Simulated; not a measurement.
**Cl on Pt(111): change of the work function**

Aim: the work function of Pt(111) at several coverages of Cl (top site), and the dipole that each adsorbate carries.

Main program and level: unnamed code; plane-wave DFT, PBEsol, built-in PAW, in the first sound run; inputs show where later runs differ.

Report form: the programs' logs are mostly left out.

### 1. Starting point

The cell holds 4 atoms: 4 Pt. Cell: a = 2.772 Å, b = 2.772 Å, c = 24.790 Å, α = 90.0°, β = 90.0°, γ = 60.0°. Vacuum lies along c.

### 2. The clean slab

The bare slab comes first, as the zero from which every change is counted. The two lowest layers are held at bulk places and the upper ones relax. The dipole correction removes the false field that a one-sided slab makes across the periodic vacuum, so each face gets a flat vacuum level of its own.

input.yaml reads:

```yaml
crystal:
  lattice:
    - [2.7718585823, 0.0, 0.0]
    - [1.3859292911, 2.4004999479, 0.0]
    - [0.0, 0.0, 24.7896391657]
  atoms:
    - { symbol: Pt, position: [0.0, 0.0, 0.3630549013] }
    - { symbol: Pt, position: [0.3333333333, 0.3333333333, 0.4543516338] }
    - { symbol: Pt, position: [0.6666666667, 0.6666666667, 0.5456483662] }
    - { symbol: Pt, position: [0.0, 0.0, 0.6369450987] }
kpoints:
  mp_grid: { grid: [12, 12, 1] }
hamiltonian:
  xc: pbesol
scf:
  occupations: { method: fermi_dirac, width: 0.1 }
  convergence: { dr2_threshold: 1.0e-08 }
efield:
  axis: 3
  dipole_correction: true
  ramp_position: 0.97
  ramp_width: 0.06
relax:
  f_tol: 0.02
  max_steps: 60
  constraints: [{ sites: [0, 1] }]
output:
  write_potential: true
  write_density: true
  volumetric_format: npy
```

Run with:

```bash
> dft run input.yaml --threads 4 --pin off --max-ram 12288MiB --backend cpu --events-out ev --progress --plain --runs-dir out
```

Elapsed: 17 s, on 4 threads of Intel Xeon Platinum 8259CL at 2.50GHz (Skylake/Cascade Lake), shared host; peak memory 0.58 GiB.

Step by step:

| step | energy less that of the first step (eV) | largest force component (eV/Å) |
| --- | --- | --- |
| 1 | 0.0000 | 0.2115 |
| 2 | 0.0008 | 0.2685 |
| 3 | -0.0024 | 0.0058 |

Relaxation step 2 was tried and not accepted.

The run keeps the 6 symmetry operations that it works with, so distortions that break them were not tested.

The atoms that moved most (Å):

| atom | dx | dy | dz | length |
| --- | --- | --- | --- | --- |
| Pt3 | 0.000 | 0.000 | -0.026 | 0.026 |
| Pt4 | 0.000 | 0.000 | -0.021 | 0.021 |

The relaxed structure:

```xyz
4
Lattice="2.7719 0.0000 0.0000 1.3859 2.4005 0.0000 0.0000 0.0000 24.7896" Properties=species:S:1:pos:R:3
Pt    0.0000    0.0000    9.0000
Pt    1.3859    0.8002   11.2632
Pt    2.7719    1.6003   13.5002
Pt    0.0000    0.0000   15.7684
```

This step gave:

```
energy at zero smearing   : -49533.7955 eV
work function, upper face : 5.786 eV
dipole along the normal   : -1.08e-4 e·Å
```

Running mean over 2.263 Å of the planar mean; the ramp of the sawtooth is left out. The electron's electrostatic potential energy less the Fermi level by z:

z (Å), electron's electrostatic potential energy less the Fermi level (eV) and a bar from the least value:
```
      3.5        5.8 ##############################
      4.0        5.8 ##############################
      4.5        5.8 ##############################
      5.0        5.8 ##############################
      5.5        5.8 ##############################
      6.0        5.7 ##############################
      6.5        5.5 ##############################
      7.0        4.7 ############################
      7.5        1.3 #######################
      8.0       -4.9 #############
      8.5       -9.9 ####
      9.0      -11.5 ##
      9.5      -11.9 #
     10.0      -12.0 #
     10.5      -12.0 #
     11.0      -12.1 #
     11.5      -12.3 
     12.0      -12.5 
     12.5      -12.5 
     13.0      -12.4 
     13.5      -12.2 #
     14.0      -12.1 #
     14.5      -12.0 #
     15.0      -11.9 #
     15.5      -11.7 #
     16.0      -11.1 ##
     16.5       -8.0 #######
     17.0       -1.9 #################
     17.5        3.4 ##########################
     18.0        5.3 #############################
     18.5        5.7 ##############################
     19.0        5.8 ##############################
     19.5        5.8 ##############################
     20.0        5.8 ##############################
     20.5        5.8 ##############################
     21.0        5.8 ##############################
     21.5        5.8 ##############################
```

The relaxation took 3 steps and lowered the energy by 0.0024 eV; the largest force on the free atoms ends at 0.0058 eV/Å.

The work function of the upper face is 5.79 eV.

### 3. Adsorbate added, k-mesh 6×6×1, coverage 0.25 ML

System of this step: Cl/Pt(111). The cell holds 17 atoms: 16 Pt and 1 Cl. Its edges and angles: a = 5.544 Å, b = 5.544 Å, c = 27.267 Å, α = 90.0°, β = 90.0°, γ = 60.0°. Vacuum lies along c.

The clean slab as it ended is repeated in the plane and the adsorbate is set on one face; the cell's size fixes the coverage, and the k-mesh shrinks with it to keep the sampling density about even. Adsorbate and upper layers relax, since the dipole depends on the height.

input.yaml reads:

```yaml
crystal:
  lattice:
    - [5.5437171645, 1.0e-10, 0.0]
    - [2.7718585822, 4.8009998959, 0.0]
    - [0.0, 0.0, 27.2674232515]
  atoms:
    - { symbol: Pt, position: [0.0, 0.0, 0.3300641911] }
    - { symbol: Pt, position: [0.1666666667, 0.1666666667, 0.4130648119] }
    - { symbol: Pt, position: [0.3333333333, 0.3333333333, 0.4951043729] }
    - { symbol: Pt, position: [0.0, 0.0, 0.5782879851] }
    - { symbol: Pt, position: [0.0, 0.5, 0.3300641911] }
    - { symbol: Pt, position: [0.1666666667, 0.6666666667, 0.4130648119] }
    - { symbol: Pt, position: [0.3333333333, 0.8333333333, 0.4951043729] }
    - { symbol: Pt, position: [0.0, 0.5, 0.5782879851] }
    - { symbol: Pt, position: [0.5, 0.0, 0.3300641911] }
    - { symbol: Pt, position: [0.6666666667, 0.1666666667, 0.4130648119] }
    - { symbol: Pt, position: [0.8333333333, 0.3333333333, 0.4951043729] }
    - { symbol: Pt, position: [0.5, 0.0, 0.5782879851] }
    - { symbol: Pt, position: [0.5, 0.5, 0.3300641911] }
    - { symbol: Pt, position: [0.6666666667, 0.6666666667, 0.4130648119] }
    - { symbol: Pt, position: [0.8333333333, 0.8333333333, 0.4951043729] }
    - { symbol: Pt, position: [0.5, 0.5, 0.5782879851] }
    - { symbol: Cl, position: [0.0, 0.0, 0.6699358089] }
kpoints:
  mp_grid: { grid: [6, 6, 1] }
hamiltonian:
  xc: pbesol
scf:
  occupations: { method: fermi_dirac, width: 0.1 }
  convergence: { dr2_threshold: 1.0e-08 }
efield:
  axis: 3
  dipole_correction: true
  ramp_position: 0.97
  ramp_width: 0.06
relax:
  f_tol: 0.02
  max_steps: 60
  constraints: [{ sites: [0, 1, 4, 5, 8, 9, 12, 13] }]
output:
  bader: true
  dos: { projected: true, e_range: [-8, 4] }
  write_potential: true
  write_density: true
  volumetric_format: npy
  elf: true
```

The job ended after 3.7 min (4 threads; peak memory 3.1 GiB; 14 min of CPU time).

This run has no spin polarisation although its electron count is odd.

Step by step:

| step | energy less that of the first step (eV) | largest force component (eV/Å) |
| --- | --- | --- |
| 1 | 0.0000 | 1.8180 |
| 2 | -0.2520 | 0.1126 |
| 3 | -0.2506 | 0.1807 |
| 4 | -0.2557 | 0.0117 |

Relaxation step 3 was tried and not accepted.

Forces are held to the 6 operations that the run works with; a distortion that breaks them can't arise in this run.

The atoms that moved most (Å):

| atom | dx | dy | dz | length |
| --- | --- | --- | --- | --- |
| Cl17 | 0.000 | 0.000 | -0.162 | 0.162 |
| Pt4 | 0.000 | 0.000 | 0.074 | 0.074 |
| Pt16 | 0.002 | 0.001 | -0.026 | 0.026 |
| Pt12 | 0.000 | -0.002 | -0.026 | 0.026 |
| Pt8 | -0.002 | 0.001 | -0.026 | 0.026 |
| Pt15 | 0.008 | 0.005 | 0.006 | 0.012 |
| Pt7 | -0.008 | 0.005 | 0.006 | 0.012 |
| Pt11 | 0.000 | -0.010 | 0.006 | 0.012 |

Final coordinates:

```xyz
17
Lattice="5.5437 0.0000 0.0000 2.7719 4.8010 0.0000 0.0000 0.0000 27.2674" Properties=species:S:1:pos:R:3
Pt    0.0000    0.0000    9.0000
Pt    1.3859    0.8002   11.2632
Pt    2.7719    1.6003   13.4890
Pt    0.0000    0.0000   15.8425
Pt    1.3859    2.4005    9.0000
Pt    2.7719    3.2007   11.2632
Pt    4.1494    4.0057   13.5066
Pt    1.3842    2.4015   15.7427
Pt    2.7719    0.0000    9.0000
Pt    4.1578    0.8002   11.2632
Pt    5.5437    1.5907   13.5066
Pt    2.7719   -0.0020   15.7427
Pt    4.1578    2.4005    9.0000
Pt    5.5437    3.2007   11.2632
Pt    6.9380    4.0057   13.5066
Pt    4.1595    2.4015   15.7427
Cl    0.0000    0.0000   18.1052
```

This step gave:

- energy at zero smearing: -199196.9935 eV
- work function, upper face: 6.460 eV
- work function, lower face: 5.799 eV
- dipole along the normal: -0.09725 e·Å
- step between the vacuum levels: 0.6612 eV

Running mean over 2.263 Å of the planar mean; the ramp of the sawtooth is left out. The electron's electrostatic potential energy less the Fermi level by z:

| z (Å) | electron's electrostatic potential energy less the Fermi level (eV) |
| --- | --- |
| 4 | 5.80 |
| 5 | 5.80 |
| 6 | 5.74 |
| 7 | 4.73 |
| 8 | -4.86 |
| 9 | -11.5 |
| 10 | -12.0 |
| 11 | -12.1 |
| 12 | -12.4 |
| 13 | -12.4 |
| 14 | -12.1 |
| 15 | -12.0 |
| 16 | -11.2 |
| 17 | -2.99 |
| 18 | 3.40 |
| 19 | 4.78 |
| 20 | 6.31 |
| 21 | 6.46 |
| 22 | 6.46 |
| 23 | 6.46 |
| 24 | 6.46 |

The density of states has structure finer than the step of the table below, so its rows give means over 0.5 eV, whole bins alone (the curve runs from -8 to 1.98 eV). Peaks (eV: height): -4.93: 46.3, -4.72: 47.3, -3.88: 48.0, -3.52: 45.5, -3.22: 49.7, -3.10: 58.5, -2.26: 67.4.

Density of states against energy, zero at the Fermi level; means over each step:

| energy (eV) | density of states (states/eV a cell) |
| --- | --- |
| -7.5 | 2.92 |
| -7.0 | 8.12 |
| -6.5 | 14.5 |
| -6.0 | 21.9 |
| -5.5 | 16.7 |
| -5.0 | 19.4 |
| -4.5 | 20.4 |
| -4.0 | 24.2 |
| -3.5 | 32.8 |
| -3.0 | 30.4 |
| -2.5 | 21.5 |
| -2.0 | 23.0 |
| -1.5 | 22.3 |
| -1.0 | 26.2 |
| -0.5 | 25.3 |
| 0.0 | 27.8 |
| 0.5 | 10.5 |
| 1.0 | 5.50 |
| 1.5 | 4.14 |

Projected DOS per atom over height of the atomic layer and energy from the Fermi level. Layers: Pt4 Pt4 Pt4 Pt4 Cl from below.

Values in states/eV, 22 rows by 5 columns, each cell a mean:
```
0.29 0.29 0.28 0.31 0.13
0.22 0.17 0.16 0.19 0.13
0.40 0.27 0.25 0.36 0.20
0.78 0.77 0.81 0.86 0.34
1.67 2.08 2.03 1.57 0.47
1.76 1.23 1.25 1.65 1.26
1.76 1.30 1.14 1.78 1.69
1.78 1.06 1.00 1.60 1.03
1.65 0.96 1.08 1.42 1.03
1.65 1.31 1.26 1.45 0.77
1.88 0.87 0.88 1.42 0.90
2.38 1.73 1.91 2.02 0.78
1.67 2.01 2.02 2.03 1.21
1.05 1.24 1.33 1.24 0.95
1.03 1.39 1.36 1.21 0.85
1.02 1.15 1.00 1.34 0.55
0.91 1.21 1.12 0.92 0.20
0.99 1.67 1.69 1.15 0.15
0.48 1.33 1.39 0.55 0.08
0.36 0.93 0.97 0.40 0.04
0.11 0.28 0.30 0.14 0.02
0.10 0.18 0.17 0.11 0.02
```
Columns: height of the atomic layer (Å) from 9 to 18.1; rows upwards: energy from the Fermi level (eV) from -7.96 to 1.95.

Valence density in the ca plane at fractional y = 0.000, with atoms of Pt and Cl within 0.2 Å of it. It is the smooth field of the valence electrons, not physical close to the nuclei.

Ten steps, logarithmic in the rise over the least value, from '0' (0 e/Å³) to '9' (11 e/Å³), each cell a mean:
```
98632222212222224799864555552100000000000000
76432343322343323577643455532000000000000000
44323455333455422344422233321000000000000000
33223565433566432233221111100000000000000000
44323455333455432344321000000000000000000000
77432333222333324677631000000000000000000000
98632222212222235899852000000000000000000000
99742222211222235899852000000000000000000000
88532333222233234788742000000000000000000000
65323444323444323466421000000000000000000000
33223565433465432333221001000000000000000000
33223565433465432233321122210000000000000000
65323444323444323466532344431000000000000000
98532333222233223688853455542000000000000000
99742222211222224799964552553100000000000000
```
Columns run along c (16.0 Å, from fractional 0.33 to 0.92 of the cell), rows up along a (5.5 Å). Atoms in or near the plane, at fractional coordinates: Pt at (0.33, 0.00), Pt at (0.58, 0.00), Pt at (0.33, 0.50), Pt at (0.58, 0.50), Cl at (0.66, 0.00).

ELF in the ca plane at fractional y = 0.000, with atoms of Pt and Cl within 0.2 Å of it. It is the smooth field of the valence electrons, not physical close to the nuclei.

Ten even steps from '0' (0.00) to '9' (0.89), each cell a mean:
```
77532222211222322577744876897410000000000000
65322233222233222456533799997310000000000000
33222343332344322333322489986310000000000000
32223454333345322233321146764100000000000000
33222343322344322333321002321000000000000000
65322233222232223566532000000000000000000000
77532222211222224677642100000000000000000000
77532222111222224677742100000000000000000000
76432222212222223677642100000000000000000000
44322333222333223344321000111000000000000000
32223444333344322233321024543100000000000000
32223444333344322233321368875200000000000000
44322333222333322344432699996310000000000000
76432222212222222577634888997410000000000000
77532222111222322577735863797410000000000000
```
Columns run along c (16.0 Å, from fractional 0.33 to 0.92 of the cell), rows up along a (5.5 Å). Atoms in or near the plane, at fractional coordinates: Pt at (0.33, 0.00), Pt at (0.58, 0.00), Pt at (0.33, 0.50), Pt at (0.58, 0.50), Cl at (0.66, 0.00).

Electrostatic potential energy in the ca plane at fractional y = 0.000, with atoms of Pt and Cl within 0.2 Å of it. With pseudopotentials it is smooth inside the atoms' cores, unlike the true potential.

Ten even steps from '0' (-65 eV) to '9' (10 eV), each cell a mean:
```
00489999999999997200058632269999999999999999
24799888999888898632479865689999999999999999
78898766898766899877899998999999999999999999
89998645788645789988999999999999999999999999
78898766898766899877899999999999999999999999
24789888999888898522589999999999999999999999
00489999999999997100169999999999999999999999
00489999999999996100169999999999999999999999
02689988999988997300379999999999999999999999
56898877899877898755789999999999999999999999
88998656888755789988999999999999999999999999
88998656888755789988899999999999999999999999
56898877899877899755689987799999999999999999
01689988999988998410268743479999999999999999
00489999999999997200048521259999999999999999
```
Columns run along c (16.0 Å, from fractional 0.33 to 0.92 of the cell; values clipped at the 3rd and 97th percentile), rows up along a (5.5 Å). Atoms in or near the plane, at fractional coordinates: Pt at (0.33, 0.00), Pt at (0.58, 0.00), Pt at (0.33, 0.50), Pt at (0.58, 0.50), Cl at (0.66, 0.00).

The relaxation took 4 steps and lowered the energy by 0.26 eV; the largest force on the free atoms ends at 0.012 eV/Å.

By hand: a sheet of dipoles makes a step −p/(ε₀A) in the electron's potential. With e/ε₀ = 180.95 V·Å, p = -0.09725 e·Å and A = 26.62 Å², that is −180.95 × (-0.09725) / 26.62 = +0.661 eV, and the two vacuum levels of the run differ by +0.661 eV.

The covered face has 6.46 eV, +0.67 eV against the clean one; the bare back face has moved by +0.02 eV, a measure of how thin the slab is.

### 4. Adsorbate added, k-mesh 6×6×1, coverage 0.5 ML

System of this step: Cl/Pt(111). The cell holds 18 atoms: 16 Pt and 2 Cl. Cell: a = 5.544 Å, b = 5.544 Å, c = 27.267 Å, α = 90.0°, β = 90.0°, γ = 60.0°. Vacuum lies along c.

Another coverage, to see how the dipoles act on each other as their distance changes.

Changes to input.yaml since step 3:

```diff
@@ -23,2 +23,3 @@
     - { symbol: Cl, position: [0.0, 0.0, 0.6699358089] }
+    - { symbol: Cl, position: [0.5, 0.0, 0.6699358089] }
 kpoints:
@@ -45,2 +46 @@
   volumetric_format: npy
-  elf: true
```

Wall time 7.7 min (4 threads); peak memory 3.7 GiB.

The steps of the relaxation:

| step | energy less that of the first step (eV) | largest force component (eV/Å) |
| --- | --- | --- |
| 1 | 0.0000 | 1.3420 |
| 2 | -0.3417 | 0.2828 |
| 3 | -0.3481 | 0.1896 |
| 4 | -0.3491 | 0.1077 |
| 5 | -0.3527 | 0.0218 |
| 6 | -0.3530 | 0.0057 |

Forces are held to the 4 operations that the run works with; a distortion that breaks them can't arise in this run.

The atoms that moved most (Å):

| atom | dx | dy | dz | length |
| --- | --- | --- | --- | --- |
| Cl18 | 0.000 | 0.047 | -0.160 | 0.167 |
| Cl17 | 0.000 | 0.047 | -0.160 | 0.167 |
| Pt4 | 0.000 | -0.029 | 0.063 | 0.070 |
| Pt12 | 0.000 | -0.029 | 0.063 | 0.070 |
| Pt16 | 0.000 | -0.022 | -0.053 | 0.058 |
| Pt8 | 0.000 | -0.022 | -0.053 | 0.058 |
| Pt15 | 0.000 | 0.020 | 0.023 | 0.031 |
| Pt7 | 0.000 | 0.020 | 0.023 | 0.031 |

Final coordinates:

```cif
data_structure
_symmetry_space_group_name_H-M 'P 1'
_symmetry_Int_Tables_number 1
_cell_length_a 5.5437
_cell_length_b 5.5437
_cell_length_c 27.2674
_cell_angle_alpha 90.000
_cell_angle_beta 90.000
_cell_angle_gamma 60.000
_cell_volume 725.73
loop_
_atom_site_label
_atom_site_type_symbol
_atom_site_fract_x
_atom_site_fract_y
_atom_site_fract_z
_atom_site_occupancy
Pt1 Pt 0.00000 0.00000 0.33006 1
Pt2 Pt 0.16667 0.16667 0.41306 1
Pt3 Pt 0.33360 0.33279 0.49477 1
Pt4 Pt 0.00305 0.99390 0.58061 1
Pt5 Pt 0.00000 0.50000 0.33006 1
Pt6 Pt 0.16667 0.66667 0.41306 1
Pt7 Pt 0.33123 0.83754 0.49595 1
Pt8 Pt 0.00233 0.49534 0.57633 1
Pt9 Pt 0.50000 0.00000 0.33006 1
Pt10 Pt 0.66667 0.16667 0.41306 1
Pt11 Pt 0.83360 0.33279 0.49477 1
Pt12 Pt 0.50305 0.99390 0.58061 1
Pt13 Pt 0.50000 0.50000 0.33006 1
Pt14 Pt 0.66667 0.66667 0.41306 1
Pt15 Pt 0.83123 0.83754 0.49595 1
Pt16 Pt 0.50233 0.49534 0.57633 1
Cl17 Cl 0.99512 0.00976 0.66405 1
Cl18 Cl 0.49512 0.00976 0.66405 1
```

Numbers from this step:

```
energy at zero smearing        : -200258.4592 eV
work function, upper face      : 5.882 eV
work function, lower face      : 5.812 eV
dipole along the normal        : -0.01025 e·Å
step between the vacuum levels : 0.06968 eV
```

The density of states has structure finer than the step of the table below, so its rows give means over 0.25 eV, whole bins alone (the curve runs from -8 to 1.98 eV). Peaks (eV: height): -3.670: 44.3, -3.580: 39.4, -3.460: 40.4, -3.370: 40.8, -3.070: 38.8, -1.770: 39.1, -1.530: 38.7.

Density of states against energy, zero at the Fermi level; means over each step:

energy (eV), density of states (states/eV a cell) and a bar:
```
    -7.75        2.6 
    -7.50        4.6 ##
    -7.25        3.8 #
    -7.00        8.8 ######
    -6.75       13.6 ##########
    -6.50       13.3 ##########
    -6.25       19.3 ###############
    -6.00       23.8 ###################
    -5.75       24.3 ####################
    -5.50       20.7 ################
    -5.25       19.1 ###############
    -5.00       16.8 #############
    -4.75       21.6 #################
    -4.50       21.8 #################
    -4.25       21.2 #################
    -4.00       26.9 ######################
    -3.75       30.2 #########################
    -3.50       35.8 ##############################
    -3.25       32.8 ###########################
    -3.00       27.2 ######################
    -2.75       20.2 ################
    -2.50       21.3 #################
    -2.25       28.3 #######################
    -2.00       21.9 #################
    -1.75       24.7 ####################
    -1.50       25.2 ####################
    -1.25       23.3 ###################
    -1.00       27.7 #######################
    -0.75       23.5 ###################
    -0.50       23.9 ###################
    -0.25       30.0 #########################
     0.00       28.8 ########################
     0.25       20.0 ################
     0.50       11.9 ########
     0.75        6.4 ###
     1.00        5.0 ##
     1.25        4.3 ##
     1.50        4.6 ##
     1.75        4.3 ##
```

Projected DOS per atom over height of the atomic layer and energy from the Fermi level. Layers: Pt4 Pt4 Pt4 Pt4 Cl2 from below.

Ten even steps from '_' (0.02 states/eV) to '@' (2.35 states/eV), each cell a mean:
```
__________
__________
....__..__
------==--
##%%##**::
##++++++..
##++==##--
##====**--
**====**--
**++==**--
%%----==::
@@##%%##--
**%%%%##--
==++**++==
==++++====
--==--++--
--++==++==
==##**++::
..++++::__
..--==..__
__....____
__________
```
Columns: height of the atomic layer (Å) from 9 to 18.1; rows upwards: energy from the Fermi level (eV) from -7.96 to 1.95.

The relaxation took 6 steps and lowered the energy by 0.35 eV; the largest force on the free atoms ends at 0.0057 eV/Å.

The covered face has 5.88 eV, +0.10 eV against the clean one; the bare back face has moved by +0.03 eV, a measure of how thin the slab is.

[end of part 1 of 2]

[Logs are printed without paths, hosts, clocks, repeated set-up lines and the standing remarks that a program may print on its own settings, such as how far it seeks lower states.]

[Hosts, paths, dates, database ids (printed as entryN), source tags and the programs' standing remarks are cut or masked in the printed files.]

[Maps of the electrostatic potential energy from the program leave out the sawtooth potential of an applied field or a dipole correction, so their vacuum need not be flat; planar profiles and work functions include it.]

[The density of states shown here was stored with 400 of the rows of the run's finer table, so its peaks can read low, often by over a quarter, or be missed, and its means over a window can be off by a tenth or more.]
